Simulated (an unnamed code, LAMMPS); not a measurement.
# Glassy 65SiO2-8Al2O3-28SrO (mol %) (115 atoms): from LDA to hybrid functionals, part 2 of 2

What does exact exchange change in glassy 65SiO2-8Al2O3-28SrO (mol %) (115 atoms)?

unnamed code; Kohn-Sham DFT, PBE, PAW (set soft_2), plane waves.

The cell: 26 Si, 6 Al, 11 Sr and 72 O. The quench rate of 20 K/ps far exceeds what a furnace or splat quench reaches. The starting topology of bonds comes from the classical model. Only the Γ point is sampled, in a cell whose shortest periodic width is 12 Å.

So far. Step 9 (A changed input): The fault in the input: an unknown functional (hamiltonian.xc = "gga"). The fix is to type the functional by a name that the program lists. Step 10 (With basis.ecutrho_ratio = 8): Forces differ from the reference by 0.009 meV/Å r.m.s., 7.0e-4 % of their size.

### Step 12. What the reference run shows

With the settings judged, the reference run is read for its physics.

Neighbours are counted within 2.12 Å (O-Si), 3.05 Å (O-Sr), 2.33 Å (O-Al).

Length of the force by element and coordination:

| element | coordination | atoms | mean length of the force (eV/Å) | spread | least | most |
| --- | --- | --- | --- | --- | --- | --- |
| Al | all | 6 | 2.17 | 0.838 | 0.449 | 3.11 |
| O | all | 72 | 1.87 | 0.930 | 0.258 | 4.69 |
| O | 2 | 38 | 1.62 | 0.733 | 0.258 | 3.47 |
| O | 3 | 28 | 2.04 | 0.896 | 0.775 | 4.01 |
| O | 4 | 6 | 2.68 | 1.43 | 0.881 | 4.69 |
| Si | all | 26 | 2.48 | 1.40 | 0.398 | 5.45 |
| Sr | all | 11 | 0.784 | 0.327 | 0.267 | 1.28 |
| Sr | 3 | 1 | 0.406 | 0 | 0.406 | 0.406 |
| Sr | 4 | 1 | 0.819 | 0 | 0.819 | 0.819 |
| Sr | 5 | 6 | 0.848 | 0.323 | 0.268 | 1.28 |
| Sr | 6 | 2 | 1.02 | 0.011 | 1.01 | 1.03 |
| Sr | 7 | 1 | 0.267 | 0 | 0.267 | 0.267 |

Löwdin charges by element and coordination (they lack the spilled electrons, 0.076 e an atom on average):

| element | coordination | atoms | mean charge (e) | spread | least | most |
| --- | --- | --- | --- | --- | --- | --- |
| Al | all | 6 | 1.31 | 0.0369 | 1.24 | 1.36 |
| O | all | 72 | -0.881 | 0.0879 | -1.08 | -0.778 |
| O | 2 | 38 | -0.823 | 0.0405 | -0.967 | -0.778 |
| O | 3 | 28 | -0.928 | 0.0744 | -1.05 | -0.816 |
| O | 4 | 6 | -1.03 | 0.054 | -1.08 | -0.915 |
| Si | all | 26 | 1.71 | 0.0521 | 1.63 | 1.79 |
| Sr | all | 11 | 1.80 | 0.0207 | 1.75 | 1.82 |
| Sr | 3 | 1 | 1.79 | 0 | 1.79 | 1.79 |
| Sr | 4 | 1 | 1.81 | 0 | 1.81 | 1.81 |
| Sr | 5 | 6 | 1.79 | 0.0217 | 1.75 | 1.82 |
| Sr | 6 | 2 | 1.79 | 0.0221 | 1.77 | 1.81 |
| Sr | 7 | 1 | 1.82 | 0 | 1.82 | 1.82 |

Density of states as counts of states in windows of 1 eV (from the Fermi level), total and the larger projections:

| from (eV) | to (eV) | total | O p | Si p |
| --- | --- | --- | --- | --- |
| -14 | -12 | 0.0 | 0.0 | 0.0 |
| -12 | -11 | 4.8 | 3.2 | 0.2 |
| -11 | -10 | 12.3 | 8.4 | 0.8 |
| -10 | -9 | 17.7 | 12.6 | 1.6 |
| -9 | -8 | 23.7 | 17.7 | 3.0 |
| -8 | -7 | 32.2 | 24.6 | 4.7 |
| -7 | -6 | 40.8 | 32.7 | 4.1 |
| -6 | -5 | 64.4 | 54.9 | 4.1 |
| -5 | -4 | 78.9 | 71.7 | 2.5 |
| -4 | -3 | 79.7 | 74.7 | 1.6 |
| -3 | -2 | 60.2 | 57.5 | 0.8 |
| -2 | -1 | 17.2 | 16.4 | 0.2 |
| -1 | 1 | 0.0 | 0.0 | 0.0 |
| 1 | 2 | 2.0 | 0.1 | 0.0 |
| 2 | 3 | 10.4 | 0.6 | 0.4 |
| 3 | 4 | 22.2 | 1.2 | 1.4 |
| 4 | 5 | 44.9 | 2.2 | 4.6 |

The curve was stored every 0.10 eV, coarse against its broadening of 0.08 eV, so these counts are rough.

Between -26 and -14 eV lie 210 more states.

The levels nearest the highest filled one (over half full), pooled over k-points and spins:

| level less the highest filled one (eV) | occupation |
| --- | --- |
| -0.287 | 2 |
| -0.216 | 2 |
| -0.108 | 2 |
| -0.102 | 2 |
| -0.0034 | 2 |
| 0 | 2 |
| 3.12 | 0 |
| 3.87 | 0 |
| 3.98 | 0 |
| 4.19 | 0 |
| 4.43 | 0 |
| 4.49 | 0 |

Electrostatic potential energy in the ab plane at fractional z = 0.533, with atoms of Si and Al and Sr and O within 0.2 Å of it. With pseudopotentials it is smooth inside the atoms' cores, unlike the true potential.

Ten even steps from '0' (-45 eV) to '9' (11 eV), each cell a mean:
```
400037999998888889999998742258898
510158999987645788999998500016888
876689999986302688999998500016898
999999999987534789999998753368999
999999999998878899988999988899999
999999999999999998623699999999999
999999999999999988623799999868999
999998899999999987778999999866689
899876678999999998889999999730037
336767767999999987899999999610025
225667767999999865899999997642356
878876678999999876789999961038899
999998899999998621268999961149999
999999999899987300048899887799999
999999987677411320266689888999999
889999986556301577787789999999888
789998656678766899999999999998766
789995103889999999999999999987645
789997325899999999999999999988766
899999887778999998888999999998888
999999975455469998778899999999999
589999986565359998778899999999964
168888678888899998888999999999830
342467679999999999899999988889963
```
Columns run along a (11.8 Å; values clipped at the 3rd and 97th percentile), rows up along b (11.8 Å). Atoms in or near the plane, at fractional coordinates: Si at (0.52, 0.43), Si at (0.90, 0.61), Si at (0.07, 0.96), Al at (0.17, 0.58), Sr at (0.81, 0.91), O at (0.98, 0.06), O at (0.41, 0.36), O at (0.21, 0.25), O at (0.81, 0.49).

Valence density in the ab plane at fractional z = 0.533, with atoms of Si and Al and Sr and O within 0.2 Å of it. It is the smooth field of the valence electrons, not physical close to the nuclei.

Values in e/Å³, 13 rows by 16 columns, each cell a mean:
```
0.3 0.2 0.3 0.2 0.1 0.2 0.5 0.2 0.0 0.0 0.0 0.3 1.7 1.7 0.3 0.3
0.2 0.3 0.1 0.0 0.0 0.4 1.4 0.7 0.1 0.0 0.0 0.3 1.8 1.9 0.3 0.1
0.0 0.1 0.1 0.1 0.0 0.1 0.3 0.2 0.3 1.3 0.6 0.1 0.2 0.3 0.1 0.0
0.0 0.0 0.1 0.3 0.1 0.0 0.0 0.1 0.6 3.0 1.2 0.1 0.2 1.1 0.7 0.1
0.6 0.3 0.1 0.2 0.1 0.0 0.0 0.1 0.3 0.3 0.1 0.0 0.1 0.6 0.4 0.4
3.8 1.2 0.1 0.1 0.1 0.0 0.1 0.7 1.4 0.3 0.0 0.1 0.5 1.0 0.3 1.0
0.6 0.3 0.1 0.4 0.3 0.1 0.1 0.4 0.7 0.2 0.1 0.2 2.7 4.4 0.5 0.2
0.0 0.0 0.1 0.2 0.3 0.4 1.9 1.1 0.2 0.6 0.7 0.3 0.5 0.6 0.1 0.0
0.1 0.0 0.2 0.6 0.4 0.8 4.3 1.9 0.2 0.6 1.0 0.2 0.1 0.1 0.1 0.2
0.2 0.1 1.3 5.1 1.2 0.2 0.2 0.1 0.0 0.1 0.1 0.0 0.0 0.1 0.4 0.8
0.1 0.0 0.3 1.2 0.5 0.5 0.4 0.1 0.1 0.1 0.1 0.1 0.1 0.0 0.1 0.2
1.1 0.1 0.2 0.4 0.4 1.8 2.0 0.3 0.2 0.2 0.2 0.3 0.1 0.0 0.2 1.8
2.5 0.4 0.9 1.2 0.3 0.3 0.3 0.1 0.0 0.1 0.1 0.1 0.1 0.1 0.4 3.4
```
Columns run along a (11.8 Å), rows up along b (11.8 Å). Atoms in or near the plane, at fractional coordinates: Si at (0.52, 0.43), Si at (0.90, 0.61), Si at (0.07, 0.96), Al at (0.17, 0.58), Sr at (0.81, 0.91), O at (0.98, 0.06), O at (0.41, 0.36), O at (0.21, 0.25), O at (0.81, 0.49).

Mean Löwdin charges: Al +1.31, O -0.88, Si +1.71, Sr +1.80 e (they miss 1.3 % of the electrons, so they add up to more than the cell's charge).

### Step 13. Local order

Bonds and neighbours are counted at the geometry of the runs.

Density 3.07 g/cm³, 14.17 Å³ an atom.

g(r), total and by pair (bins of 0.2 Å):

```csv
r (Å),total,O-O,O-Si,O-Sr,O-Al,Si-Si,Si-Sr
1.50,1.56,0.00,5.50,0.00,0.00,0.00,0.00
1.70,2.89,0.00,8.21,0.00,8.55,0.00,0.00
1.90,0.20,0.00,0.10,0.00,2.63,0.00,0.00
2.10,0.02,0.00,0.00,0.00,0.37,0.00,0.00
2.30,0.04,0.00,0.00,0.30,0.00,0.00,0.00
2.50,1.27,2.40,0.00,2.46,0.45,0.00,0.00
2.70,1.74,3.55,0.05,2.83,0.00,0.00,0.00
2.90,0.63,1.09,0.12,0.50,0.18,1.33,0.00
3.10,0.89,0.79,0.32,1.12,0.31,3.57,0.45
3.30,0.81,0.71,0.38,1.05,0.27,1.46,2.06
3.50,0.93,0.79,1.30,0.67,1.11,0.00,1.67
3.70,1.06,0.71,1.56,0.84,1.31,0.00,2.30
3.90,1.26,0.71,1.98,0.65,1.48,1.40,3.26
4.10,1.17,0.67,1.69,0.82,1.97,1.71,0.95
4.30,1.06,0.70,1.53,0.94,1.54,1.22,0.51
4.50,0.98,1.01,0.87,0.89,1.42,1.23,0.46
4.70,0.92,1.04,0.85,1.23,0.62,0.53,0.41
4.90,1.10,1.45,0.54,1.84,0.44,0.96,0.95
5.10,1.09,1.58,0.76,0.94,0.75,0.81,0.43
5.30,1.08,1.33,0.81,1.08,0.85,1.24,0.48
5.50,0.88,1.02,0.69,0.79,0.79,1.14,1.27
5.70,0.99,0.82,1.21,0.81,0.98,1.60,0.90
```

Bonds by pair of elements; cutoffs follow the first minimum of g(r), held within bounds set by covalent radii, and pairs that aren't listed don't count as bonded:

```
pair A-B  cutoff (Å)  bonds  mean length (Å)  spread (Å)  shortest (Å)  B about A  A about B
    O-Si        2.12    104             1.62       0.051          1.51       1.44          4
    O-Sr        3.05     56             2.67       0.169          2.33      0.778       5.09
    O-Al        2.33     24             1.77       0.079          1.69      0.333          4
```

How many atoms have how many bonded neighbours:

```csv
element,mean,2,3,4,5,6,7
Al,4,0,0,6,0,0,0
O,2.56,38,28,6,0,0,0
Si,4,0,0,26,0,0,0
Sr,5.09,0,1,1,6,2,1
```

Oxygen atoms by the number of network formers (Si, P, Ge, B, Al, As, Ga) bound to them:

```csv
network formers bound to O,O atoms,per cent
0,0,0
1,16,22.2
2,56,77.8
```

Network units: each former by its oxygen neighbours and how many of them bridge to another former:

```csv
former,O neighbours,bridging O,atoms
Si,4,2,3
Si,4,3,10
Si,4,4,13
Al,4,4,6
```

Rings of the network by King's shortest-path rule, up to 12 atoms, one path for each pair of neighbours; H, halogens, alkali and alkaline-earth atoms are left out, and the last column divides by all other atoms, bonded or not:

```
ring size (atoms)  rings  per network atom
                8      4             0.038
               10      8             0.077
               12      9             0.087
```

For some of the pairs, g(r) has its first main peak near 2.6 Å (O-O), 1.6 Å (O-Si), 2.6 Å (O-Sr), 1.8 Å (O-Al) and 3.1 Å (Si-Si). Counting bonds as in the table, all Al atoms have 4, 53 % of O atoms have 2, all Si atoms have 4 and 55 % of Sr atoms have 5 bonded neighbours. 78 % of the oxygens bridge two formers (Si and Al) and 22 % are non-bridging. The commonest Si unit has 4 oxygens, 4 of them shared with other formers (13 of 26 atoms). Rings of 12 atoms are the most common (43 % of those counted); sizes run from 8 to 12, where the search stops.

The surroundings of Sr35, which has 6 bonded neighbours where the commonest count for Sr is 5, nearest first, numbered as they follow in the input and with coordinates relative to it.

| atom | x | y | z | distance (Å) | bonds | Löwdin charge (e) | Fx | Fy | Fz (eV/Å) |
| --- | --- | --- | --- | --- | --- | --- | --- | --- | --- |
| Sr35 | 0.00 | 0.00 | 0.00 | 0.00 | 6 | 1.81 | 0.75 | -0.07 | 0.67 |
| O59 | 1.72 | -0.42 | 1.87 | 2.57 | 3 | -1.05 | -1.03 | 1.86 | -0.49 |
| O79 | 1.21 | 2.36 | 0.03 | 2.65 | 4 | -1.06 | 0.41 | -1.29 | 0.25 |
| O53 | -1.05 | 2.07 | -1.29 | 2.66 | 4 | -0.91 | -1.41 | -0.99 | 0.17 |
| O73 | 0.34 | -2.65 | -0.15 | 2.68 | 3 | -0.91 | -1.30 | 1.13 | -1.44 |
| O82 | -2.12 | 1.45 | 1.30 | 2.88 | 3 | -1.03 | -0.22 | -0.99 | -0.13 |
| O48 | -1.96 | -0.32 | -2.22 | 2.98 | 3 | -0.88 | 2.47 | 2.13 | -0.52 |
| O83 | 2.27 | -0.03 | -2.17 | 3.15 | 2 | -0.91 | -0.52 | 0.28 | 1.71 |
| Si24 | -0.08 | 3.16 | -0.54 | 3.20 | 4 | 1.65 | 1.19 | -0.57 | 0.53 |
| O110 | -2.39 | -2.18 | -0.53 | 3.28 | 2 | -0.86 | 0.09 | -0.39 | 1.47 |
| Al28 | -1.35 | 1.11 | -2.89 | 3.37 | 4 | 1.24 | 2.64 | 1.42 | -0.84 |
| Al30 | -1.25 | -3.21 | 0.28 | 3.46 | 4 | 1.33 | 1.18 | -1.35 | 1.78 |

The column of bonds counts only the pairs O-Si within 2.12 Å, O-Sr within 3.05 Å, O-Al within 2.33 Å; other neighbours, such as metal atoms beside each other in a compound, aren't counted, and periodic images can show an atom twice.

### Step 14. What came out

| Item | Value |
| --- | --- |
| free energy per atom | -867.2578 eV/atom |
| pressure | 4.2 GPa |
| r.m.s. force component | 1.281 eV/Å |
| gap (highest filled to lowest empty level) | 3.116 eV |
| wall time of the 7 DFT runs | 13 min |

**Reading.** In order of size, the gap is 2.91 eV (LDA), 3.05 eV (PBEsol), 3.12 eV (PBE), 3.62 eV (r2SCAN), 4.64 eV (HSE06) and 5.41 eV (PBE0). Among the changes of functional, dispersion, potentials or spin set against this reference, functional PBE0 moves the forces most, by 179 meV/Å r.m.s. (14 %). The gap changes by +1.53 eV with HSE06.

Between filled and empty levels lie 3.12 eV (at Γ alone); a semilocal functional tends to put such gaps too low. In a disordered cell it changes from sample to sample, and tail or defect levels can set it. Counting bonds as in the table, all Al atoms have 4, 53 % of O atoms have 2, all Si atoms have 4 and 55 % of Sr atoms have 5 bonded neighbours. 78 % of the oxygens bridge two formers (Si and Al) and 22 % are non-bridging.

What to keep in mind: The force components of 1.3 eV/Å r.m.s. come partly from thermal motion and partly from the difference between the classical potential and DFT. The pressure of 4.2 GPa is that of one thermal frame, in which the classical model's bond lengths enter as well as the volume, without the kinetic term.

Wall times in the study that this comes from, which may hold more runs than are used here (Sr11Al6Si26O72, 115 atoms), on shared hosts:

| program | run | level | k-mesh | cutoff | hardware | runs | wall time |
| --- | --- | --- | --- | --- | --- | --- | --- |
| unnamed code | SCF and DOS | PBE | 1×1×1 | 420 eV | 4 threads of Intel Xeon Platinum 8488C (Sapphire Rapids) | 2 | 23 to 24 s each |
| unnamed code | SCF and DOS | HSE06 | 1×1×1 | 420 eV | 4 threads of Intel Xeon Platinum 8488C (Sapphire Rapids) | 1 | 5.2 min |
| unnamed code | SCF and DOS | r2SCAN | 1×1×1 | 500 eV | 4 threads of Intel Xeon Platinum 8488C (Sapphire Rapids) | 1 | 48 s |
| unnamed code | SCF and DOS | LDA | 1×1×1 | 420 eV | 4 threads of Intel Xeon Platinum 8488C (Sapphire Rapids) | 1 | 20 s |
| unnamed code | SCF and DOS | PBE0 | 1×1×1 | 420 eV | 4 threads of Intel Xeon Platinum 8488C (Sapphire Rapids) | 1 | 5.4 min |
| unnamed code | SCF and DOS | PBEsol | 1×1×1 | 420 eV | 4 threads of Intel Xeon Platinum 8488C (Sapphire Rapids) | 1 | 21 s |

[Logs are printed without paths, hosts, clocks, repeated set-up lines and the standing remarks that a program may print on its own settings, such as how far it seeks lower states.]

[Hosts, paths, dates, database ids (printed as entryN), source tags and the programs' standing remarks are cut or masked in the printed files.]
